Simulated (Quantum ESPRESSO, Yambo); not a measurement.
# Quasiparticle gap of CaCl2 (1T monolayer) in Yambo, part 2 of 2

Aim: the G0W0 gap of CaCl2 (1T monolayer) on PBE, step by step.

Quantum ESPRESSO 7.5 and Yambo 5.3.0; PBE and many-body steps on it, plane waves. Known limits of the many-body steps: not at the basis limit.

So far. Step 3 (Bands along the symmetry lines): The gap is 5.799 eV, −0.017 eV from the run before at this level. Step 4 (Empty states on the mesh, 6×6×1 mesh, 74 bands): On this mesh the gap is 5.811 eV.

### Step 5. Conversion and set-up

This step: Yambo 5.3.0; conversion and set-up on PBE, plane waves, norm-conserving pseudopotentials.

The states are converted to the many-body program's format and the q mesh is built.

Started as:

```console
> (cd o/x.save; p2y > p2y.log; mv SAVE ../..); yambo > setup.log
```

What it wrote:

```text
 Yambo, version 5.3.0

 [02] CORE Variables Setup
 =========================

  [02.01] Unit cells
  ==================

  Cell kind             :  HCP
  Atoms in the cell     :  Ca  Cl
  number of Ca atoms    :  1
  number of Cl atoms    :  2

  List of atomic masses
  Mass of Ca    :  40.07800
  Mass of Cl    :  35.45000

  List of atomic coordinates    : [cc]
  Ca1       :   0.00000   0.00000  14.17295  order 1
  Cl1       : -0.51626E-09   4.5065       16.817      order 2
  Cl2       :   3.90276   2.25326  11.52867  order 3

  Alat factors          :   7.80552   6.75978  28.34589 [a.u.]
  Direct lattice volume :   1495.63    [a.u.]
  Direct lattice vectors:  A[ 1 ]  A[ 2 ]  A[ 3 ]
   A[ 1 ]:  1.000000  0.000000  0.000000  [iru]
   7.805518  0.000000  0.000000  [cc]
   A[ 2 ]: -0.500000  1.000000  0.000000  [iru]
  -3.902759  6.759777  0.000000  [cc]
   A[ 3 ]:  0.000000  0.000000  1.000000  [iru]
    0.00000   0.00000  28.34589  [cc]

  Recip. lattice volume :  0.165850 [a.u.]
  Recip. lattice vectors:  B[ 1 ]  B[ 2 ]  B[ 3 ]
   B[ 1 ]:  1.000000  0.500000  0.000000  [iku]
   0.804967  0.464748 -0.000000  [cc]
   B[ 2 ]:  0.000000  1.000000  0.000000  [iku]
   0.000000  0.929496  0.000000  [cc]
   B[ 3 ]:  0.000000  0.000000  1.000000  [iku]
   0.000000 -0.000000  0.221661  [cc]

  [02.02] Symmetries
  ==================

  Inversion symmetry    : yes
  Spatial inversion     : yes
  Inversion index       :   7
  K-space Time-reversal : no
  Magnetic symmetries   : no
  Group table correct   : yes
  Symmetries units      :  [cc]

   [S  1]:   1.0000       0.0000       0.0000      0.10522E-15   1.0000       0.0000       0.0000       0.0000       1.0000
   [S  2]:   1.0000       0.0000       0.0000      0.55911E-10  -1.0000       0.0000       0.0000       0.0000      -1.0000
   [S  3]: -0.500000  0.866025  0.000000 -0.866025 -0.500000  0.000000  0.000000  0.000000  1.000000
[...]
[S 11]:  0.500000  0.866025  0.000000  0.866025 -0.500000  0.000000  0.000000  0.000000  1.000000
   [S 12]:  0.500000 -0.866025  0.000000 -0.866025 -0.500000  0.000000  0.000000  0.000000  1.000000

  [02.03] Reciprocal space
  ========================

  nG shells         :   3948
  nG charge         :   84801
  nG WFs            :  12669
  nC WFs            :  10627
  G-vecs. in first 80 shells:  [ Number ]
     1    3    5    7    9   15   27   39   41
    53   65   67   79   81   87   99  111  123
   135  137  149  161  167  179  191  203  215
[...]
803   815   827   839   851   863   875   887
  ...
  Shell energy in first 80 shells:  [ mHa ]
[...]
3912.40      3969.61      3986.10      4108.93      4151.80      4184.61      4227.65      4268.53      4280.90
    4502.00      4583.78      4596.15      4700.51      4772.24      4815.10      4833.57      5013.78      5091.61
[...]
K/Q-points units:
  rlu = crystal or reduced units; cc = cartesian coordinates; iku = interal k-units

  K [1]          [rlu]:  0.000000  0.000000  0.000000
         WF components:  10627
  K [2]          [rlu]:  0.000000  0.166667  0.000000
         WF components:  10580
  K [3]          [rlu]:  0.000000  0.333333  0.000000
         WF components:  10568
  K [4]          [rlu]:  0.000000 -0.500000  0.000000
         WF components:  10598
  K [5]          [rlu]:  0.166667  0.166667  0.000000
         WF components:  10611
  K [6]          [rlu]:  0.166667  0.333333  0.000000
         WF components:  10594
  K [7]          [rlu]:  0.333333  0.333333  0.000000
         WF components:  10515

  [02.05] Energies & Occupations
  ==============================

  [X] === General ===
  [X] Electronic Temperature                        :  0.000000  0.000000 [eV K]
  [X] Bosonic    Temperature                        :  0.000000  0.000000 [eV K]
  [X] Finite Temperature mode                       : no
  [X] El. density                                   :  0.10829E+24 [cm-3]
  [X] Fermi Level                                   : -4.509268 [eV]

  [X] === Gaps and Widths ===
  [X] Conduction Band Min                           :  5.811416 [eV]
  [X] Valence Band Max                              :  0.000000 [eV]
  [X] Filled Bands                                  :  12
  [X] Empty Bands                                   :   13   74
  [X] Direct Gap                                    :  6.030172 [eV]
  [X] Direct Gap localized at k                     :  3
  [X] Indirect Gap                                  :  5.811416 [eV]
  [X] Indirect Gap between kpts                     :   2   4
  [X] Last valence band width                       :  0.419256 [eV]
  [X] 1st conduction band width                     :  0.845945 [eV]

  E @ K [1]:  [eV]
  -38.10721 -19.17154 -19.07750 -19.07750 -12.65985 -12.22945  -1.48418  -0.90635
[...]
occ @ K [1]
[...]
E @ K [2]:  [eV]
[...]
occ @ K [2]
[...]
E @ K [3]:  [eV]
[...]
occ @ K [3]
[...]
E @ K [4]:  [eV]
[...]
occ @ K [4]
[...]
E @ K [5]:  [eV]
[...]
occ @ K [5]
[...]
E @ K [6]:  [eV]
[...]
occ @ K [6]
[...]
E @ K [7]:  [eV]
[...]
occ @ K [7]
[...]
2.000000  2.000000  2.000000  2.000000  0.000000  0.000000  0.000000  0.000000
   0.000000  0.000000  0.000000  0.000000  0.000000  0.000000  0.000000  0.000000

 [03] Transferred momenta grid and indexing
 ==========================================

 IBZ Q-points                                      :   7
 BZ  Q-points                                      :   36

 K/Q-points units:
 rlu = crystal or reduced units; cc = cartesian coordinates; iku = interal k-units

 Q [1]          [rlu]:  0.000000  0.000000  0.000000
 Q [2]          [rlu]:  0.20250E-16  0.16667       0.0000
 Q [3]          [rlu]:  0.40501E-16  0.33333       0.0000
 Q [4]          [rlu]: -0.60751E-16 -0.50000       0.0000
 Q [5]          [rlu]:  0.166667  0.166667  0.000000
 Q [6]          [rlu]:  0.166667  0.333333  0.000000
 Q [7]          [rlu]:  0.333333  0.333333  0.000000

  [03.01] X indexes
  =================

   [03.01.01] Sigma indexes
   ========================

 [06] Game Over & Game summary
```

### Step 6. Screening and self-energy, 6×6×1 mesh, 74 bands, screening to 74.8 eV

G0W0 replaces the xc potential by the self-energy, built once from these orbitals. Only a window of levels is corrected, while the sums run over the empty bands that the input names.

This step: G0W0 on PBE, plane waves, norm-conserving pseudopotentials.

The input, gw1.in:

```
HF_and_locXC
gw0
dyson
ppa
em1d
rim_cut
rim_w
RandQpts= 3000000
RandGvec= 100 RL
CUTGeo= "slab z"
RandGvecW= 9 RL
EXXRLvcs= 56 Ry
VXCRLvcs= 224 Ry
Chimod= "HARTREE"
% BndsRnXp
 1 | 74 |
%
NGsBlkXp= 5.5 Ry
% LongDrXp
 1 | 1 | 0 |
%
% GbndRnge
 1 | 74 |
%
DysSolver= "n"
ExtendOut
PPAPntXp= 27.21138 eV
% QPkrange
 1 | 7 | 7 | 17 |
%
```

Started as:

```console
> OMP_NUM_THREADS=1 mpirun -n 4 yambo -F gw1.in -J gw1 -C gw1 > gw1.log
```

What it wrote:

```text
 Yambo, version 5.3.0

 [02] CORE Variables Setup
 =========================

  [... cell, symmetries and grids as in the set-up ...]

  [02.05] Energies & Occupations
  ==============================

  [X] === General ===
  [X] Electronic Temperature                        :  0.000000  0.000000 [eV K]
  [X] Bosonic    Temperature                        :  0.000000  0.000000 [eV K]
  [X] Finite Temperature mode                       : no
  [X] El. density                                   :  0.10829E+24 [cm-3]
  [X] Fermi Level                                   : -4.509268 [eV]

  [X] === Gaps and Widths ===
  [X] Conduction Band Min                           :  5.811416 [eV]
  [X] Valence Band Max                              :  0.000000 [eV]
  [X] Filled Bands                                  :  12
  [X] Empty Bands                                   :   13   74
  [X] Direct Gap                                    :  6.030172 [eV]
  [X] Direct Gap localized at k                     :  3
  [X] Indirect Gap                                  :  5.811416 [eV]
  [X] Indirect Gap between kpts                     :   2   4
  [X] Last valence band width                       :  0.419256 [eV]
  [X] 1st conduction band width                     :  0.845945 [eV]

 [03] Transferred momenta grid and indexing
 ==========================================

 IBZ Q-points                                      :   7
 BZ  Q-points                                      :   36

 K/Q-points units:
 rlu = crystal or reduced units; cc = cartesian coordinates; iku = interal k-units

 Q [1]          [rlu]:  0.000000  0.000000  0.000000
 Q [2]          [rlu]:  0.20250E-16  0.16667       0.0000
 Q [3]          [rlu]:  0.40501E-16  0.33333       0.0000
 Q [4]          [rlu]: -0.60751E-16 -0.50000       0.0000
 Q [5]          [rlu]:  0.166667  0.166667  0.000000
 Q [6]          [rlu]:  0.166667  0.333333  0.000000
 Q [7]          [rlu]:  0.333333  0.333333  0.000000

 [04] Coloumb potential Random Integration (RIM)
 ===============================================

 Performing RIM of v_slab

  [04.01] RIM initialization
  ==========================

  * Diagonal components only detected *

  8 x (sBL volume)        :  0.036856 [a.u.]
  sBZ random points       :  3000000
  Points outside the sBZ  :  24000829
  RL volume               :  0.165850 [a.u.]
  Integrated volume       :  0.165844 [a.u.]

  [04.02] RIM integrals
  =====================

  Gamma point sphere radius             :  0.036375 [a.u.]
  Points outside the sphere             :  2398884
  [Int_sBZ(q=0) 1/q^2]*(Vol_sBZ)^(-1/3) =:  7.440480
                                 should be <:  7.795600

  Summary of Coulomb integrals for non-metallic bands |Q|[au] RIM/Bare

  Q [1] 0.100000E-4 0.954446 * Q [2] 0.154916 0.976275
  Q [5] 0.268322 1.018068 * Q [3] 0.309832 1.019285
  Q [6] 0.409869 1.016345 * Q [4] 0.464748 1.014033
  Q [7] 0.536645 1.011045
  Non-periodic chartesian directions : none
  Optical renormalization            :  28.34589 [au]
  Polarizability dimension           : length

 [05] Coloumb potential CutOffslab
 =================================

 Cut directionsZ
 Slab Cutoff:Z
 Symmetry test passed : yes

 [06] Dipoles
 ============

  [06.01] Setup: observables and procedures
  =========================================

  [WARNING] [x,Vnl] slows the Dipoles computation. To neglect it rename the ns.kb_pp file

 [07] Dynamic Dielectric Matrix (PPA)
 ====================================

 [WR./gw1//ndb.pp]---------------------------------------------------------------
  Brillouin Zone Q/K grids (IBZ/BZ)                :    7   36    7   36
  RL vectors                                       :  12683 [WF]
  Coulomb cutoff potential                         : slab z
  Electronic Temperature                           :  0.000000 [K]
  Bosonic    Temperature                           :  0.000000 [K]
  PPA    diel. fun.  energies                      : Perdew, Burke & Ernzerhof(X)+Perdew, Burke & Ernzerhof(C)
  wavefunctions                                    : Perdew, Burke & Ernzerhof(X)+Perdew, Burke & Ernzerhof(C)
  Global Gauge                                     : length
  X matrix size                                    :   353
  X band range                                     :    1   74
  X e/h energy range                               : -1.000000 -1.000000 [eV]
  X Time ordering                                  : R
  X Hxc Kernel                                     : HARTREE
  X Drude frequency                                :  0.000000  0.000000
  X poles                                          :  100.0000 [o/o]
  RL vectors in the sum                            :  12683
  [r,Vnl] included                                 : yes
  Field direction                                  :  0.707107E-5  0.707107E-5   0.00000
  BZ energy Double Grid                            : no
  BZ energy DbGd points                            : 0
  BZ Q point size factor                           : -1.000000
  X Optical Averaged directions                    : none

 [08] Local Exchange-Correlation + Non-Local Fock
 ================================================

 [VXC] Plane waves :   84801
 [EXS] Plane waves :  10639

 QP @ state[ 1 ] K range:   1   7
 QP @ state[ 1 ] b range:   7  17

 [xc] Functional : Perdew, Burke & Ernzerhof(X)+Perdew, Burke & Ernzerhof(C)
 [xc] LIBXC used to calculate xc functional
  PP Number of Atomic Species                      :  2
  NLCC RL compoments                               :   84801
  PP Number of Atomic Species                      :  2
  NLCC RL compoments                               :   84801

 [xc] E_xc :  -11.02865 [Ha]
      E_xc :  -22.05730 [Ry]

  Local XC kind (lXC) : Perdew, Burke & Ernzerhof(X)+Perdew, Burke & Ernzerhof(C)
  Non-Local XC kind (nlXC) : Hartree-Fock

  Corrections @ K [1] :  [eV]
 <7|nlXC|7> = -17.77738  0.94123E-18 <7|lXC|7> = -12.89088 -0.18882E-15
 <8|nlXC|8> = -18.40941  0.67328E-17 <8|lXC|8> = -13.89760  0.18882E-15
 <9|nlXC|9> = -18.40941 -0.60236E-17 <9|lXC|9> = -13.89760  0.000000
 <10|nlXC|10> = -18.88387  0.24178E-17 <10|lXC|10> = -14.46652 -0.37763E-15
 <11|nlXC|11> = -18.88387  0.72598E-17 <11|lXC|11> = -14.46652  0.37763E-15
 <12|nlXC|12> = -18.30871  0.51974E-17 <12|lXC|12> = -13.81209  0.18882E-15
 <13|nlXC|13> = -3.431217 -0.37510E-18 <13|lXC|13> = -7.442869  0.000000
 <14|nlXC|14> = -6.663400  0.35168E-18 <14|lXC|14> = -13.37458  0.000000
 <15|nlXC|15> = -6.663385  0.48443E-18 <15|lXC|15> = -13.37456  0.000000
 <16|nlXC|16> = -6.040327 -0.26815E-18 <16|lXC|16> = -12.13591  0.000000
[...]
Corrections @ K [2] :  [eV]
[...]
Corrections @ K [3] :  [eV]
[...]
Corrections @ K [4] :  [eV]
[...]
Corrections @ K [5] :  [eV]
[...]
Corrections @ K [6] :  [eV]
[...]
Corrections @ K [7] :  [eV]
[...]
<13|nlXC|13> = -6.265748 -0.10146E-17 <13|lXC|13> = -12.85392 -0.94408E-16
 <14|nlXC|14> = -6.901429 -0.96290E-18 <14|lXC|14> = -13.58059  0.000000
 <15|nlXC|15> = -6.901421 -0.65759E-18 <15|lXC|15> = -13.58057  0.37763E-15
 <16|nlXC|16> = -8.141270 -0.33710E-18 <16|lXC|16> = -15.59268 -0.47204E-16
 <17|nlXC|17> = -8.141247 -0.25259E-18 <17|lXC|17> = -15.59265 -0.14161E-15

  [08.01] Hartree-Fock occupations report
  =======================================

  [Hartree-Fock] === General ===
  [Hartree-Fock] Electronic Temperature             :  0.000000  0.000000 [eV K]
  [Hartree-Fock] Bosonic    Temperature             :  0.000000  0.000000 [eV K]
  [Hartree-Fock] Finite Temperature mode            : no
  [Hartree-Fock] El. density                        :  0.10829E+24 [cm-3]
  [Hartree-Fock] Fermi Level                        : -4.509268 [eV]

  [Hartree-Fock] === Gaps and Widths ===
  [Hartree-Fock] Conduction Band Min                :  10.09151 [eV]
  [Hartree-Fock] Valence Band Max                   : -4.467562 [eV]
  [Hartree-Fock] Filled Bands                       :  12
  [Hartree-Fock] Empty Bands                        :   13   74
  [Hartree-Fock] Direct Gap                         :  14.69077 [eV]
  [Hartree-Fock] Direct Gap localized at k          :  1
  [Hartree-Fock] Indirect Gap                       :  14.55907 [eV]
  [Hartree-Fock] Indirect Gap between kpts          :  2  1
  [Hartree-Fock] Last valence band width            :  0.514077 [eV]
  [Hartree-Fock] 1st conduction band width          :  3.154026 [eV]

 [09] Dyson equation: Newton solver
 ==================================

  [09.01] RIM-W interpolation
  ===========================

  [WARNING] RIM-W works only for 2D semiconductors with slab cutoff
  Found compatible q grid: 2D
  q_min[ 1 ]:  0.16667      0.20826E-11   0.0000     [rlu]
   0.166667  0.083333  0.000000 [iku]
  q_min[ 2 ]:  0.20250E-16  0.16667       0.0000     [rlu]
   0.20250E-16  0.16667       0.0000     [iku]
  G-vectors :   9
  G-vectors loaded:   61
  Number of interpolated frequencies:  2

  Evaluating coefficients q = 0
  Evaluating coefficients q = 0

  [09.02] RIM-W integrals
  =======================

  8 x (sBL volume)        :  0.036856 [a.u.]
  sBZ random points       :  3000000
  Points outside the sBZ  :  24000829
  RL volume               :  0.165850 [a.u.]
  Integrated volume       :  0.165844 [a.u.]

  [09.03] RIM integrals
  =====================

  Comparison between head Wc = W - v averages: < Wc > [au] RIM-W/RIM

   < -Wc [Q = 1] > 0.105698E-1 0.555015E-5 * < -Wc [Q = 2] > 0.002874 0.002785
   < -Wc [Q = 3] > 0.637338E-3 0.629027E-3 * < -Wc [Q = 4] > 0.235680E-3 0.233752E-3
   < -Wc [Q = 5] > 0.892131E-3 0.879144E-3 * < -Wc [Q = 6] > 0.324198E-3 0.321503E-3
   < -Wc [Q = 7] > 0.163971E-3 0.163235E-3

  Comparison between head Wc = W - v averages: < Wc > [au] RIM-W/RIM

   < -Wc [G = 1,G`=0] > 0.105698E-1 0.555015E-5 * < -Wc [G = 2,G`=0] >-0.988648E-3  0.00000
   < -Wc [G = 3,G`=0] >-0.988607E-3  0.00000 * < -Wc [G = 4,G`=0] > 0.191632E-4  0.00000
   < -Wc [G = 5,G`=0] > 0.191569E-4  0.00000 * < -Wc [G = 6,G`=0] > 0.499820E-4  0.00000
   < -Wc [G = 7,G`=0] > 0.499947E-4  0.00000 * < -Wc [G = 8,G`=0] >-0.129319E-4  0.00000
   < -Wc [G = 9,G`=0] >-0.129338E-4  0.00000

 [10] G0W0 (W PPA)
 =================

 [  GW  ] Bands range     :    1   74
 [GW/PPA] G damping       :  0.100000 [eV]

 QP @ state[ 1 ] K range:   1   7
 QP @ state[ 1 ] b range:   7  17

  Sc/G bands                                       :    1   74
  Sc/G damping                                     :  0.100000 ev
  Sc bands terminator                              : no
  Sx RL components                                 :  10639

  QP @ state[ 1 ] K range                          :   1   7
  QP @ state[ 1 ] b range                          :   7  17
  GF energies kind                                 : Perdew, Burke & Ernzerhof(X)+Perdew, Burke & Ernzerhof(C)
  GF WF`s kind                                     : Perdew, Burke & Ernzerhof(X)+Perdew, Burke & Ernzerhof(C)
  Xs energies kind                                 : Perdew, Burke & Ernzerhof(X)+Perdew, Burke & Ernzerhof(C)
  Xs WF`s kind                                     : Perdew, Burke & Ernzerhof(X)+Perdew, Burke & Ernzerhof(C)

 [14] Game Over & Game summary
```

Numbers from this step:

| Property | Result |
| --- | --- |
| G0W0 gap on the mesh | 9.547 eV |
| starting gap on the mesh | 5.811 eV |
| k of the valence top | 0, 0.1667, 0 |
| k of the conduction bottom | 0, 0, 0 |
| least direct G0W0 gap on the computed points | 9.642 eV |
| Z at the valence top | 0.8297 |
| Z at the conduction bottom | 0.8884 |

The gap on the mesh goes from 5.81 eV to 9.55 eV, a correction of +3.74 eV.

Limits: finite bands, cutoff and mesh. v1 is the top filled band, c1 the lowest empty one. Levels before and after the correction, in eV, zero at the valence-band top of each column:

|  | conduction bottom | valence top |
| --- | --- | --- |
| Kohn-Sham | 5.81 | 0.00 |
| G0W0 | 9.55 | 0.00 |

|  | level | energy (eV) |
| --- | --- | --- |
| Kohn-Sham | Γ v3-v2 | -0.126 |
| Kohn-Sham | Γ v1 | -0.103 |
| Kohn-Sham | Γ c1 | 6.080 |
| Kohn-Sham | Γ c2-c3 | 6.441 |
| Kohn-Sham | (0 0.167 0) v3 | -0.466 |
| Kohn-Sham | (0 0.167 0) v2 | -0.238 |
| Kohn-Sham | (0 0.167 0) v1 | 0.000 |
| Kohn-Sham | (0 0.167 0) c1 | 6.203 |
| Kohn-Sham | (0 0.167 0) c2 | 6.696 |
| Kohn-Sham | (0 0.167 0) c3 | 6.710 |
| G0W0 | Γ v3-v2 | -0.095 |
| G0W0 | Γ v1 | -0.144 |
| G0W0 | Γ c1 | 9.547 |
| G0W0 | Γ c2-c3 | 11.685 |
| G0W0 | (0 0.167 0) v3 | -0.514 |
| G0W0 | (0 0.167 0) v2 | -0.223 |
| G0W0 | (0 0.167 0) v1 | 0.000 |
| G0W0 | (0 0.167 0) c1 | 11.035 |
| G0W0 | (0 0.167 0) c2 | 10.880 |
| G0W0 | (0 0.167 0) c3 | 12.047 |

### Step 7. Where the time went

Times are wall times on the hardware named with each run, good to a factor of about two.

| step | time | memory (GiB) |
| --- | --- | --- |
| ground state | 13 s | 0.44 |
| bands along the symmetry lines | 10 s | 0.36 |
| empty states on the mesh | 17 s | 0.57 |

### Step 8. What came out

| Property | Result |
| --- | --- |
| PBE gap | 5.80 eV, indirect |
| G0W0 gap on the mesh | 9.55 eV |
| GW settings | 6×6×1 mesh, 74 bands, screening to 74.8 eV, Godby-Needs plasmon pole |
| known limits | not at the basis limit |

What this shows: G0W0 moves the gap on the mesh from 5.81 eV to 9.55 eV (+3.74 eV), with Z of 0.83 and 0.89 at the edges. The dearest step here is «screening and self-energy». Bands and cutoff are finite, so the gap is not at the basis limit. The miss can reach some tenths of an eV and take either sign; the mesh is an error of its own.

[Paths, hosts, dates, memory and timing lines, banners, echoed tables and standing remarks are left out of the program output.]

[Logs are printed without paths, hosts, clocks, repeated set-up lines and the standing remarks that a program may print on its own settings, such as how far it seeks lower states.]

[Runs of the session that timed out or met a known fault of the program may be left out.]

[Hosts, paths, dates, database ids (printed as entryN), source tags and the programs' standing remarks are cut or masked in the printed files.]
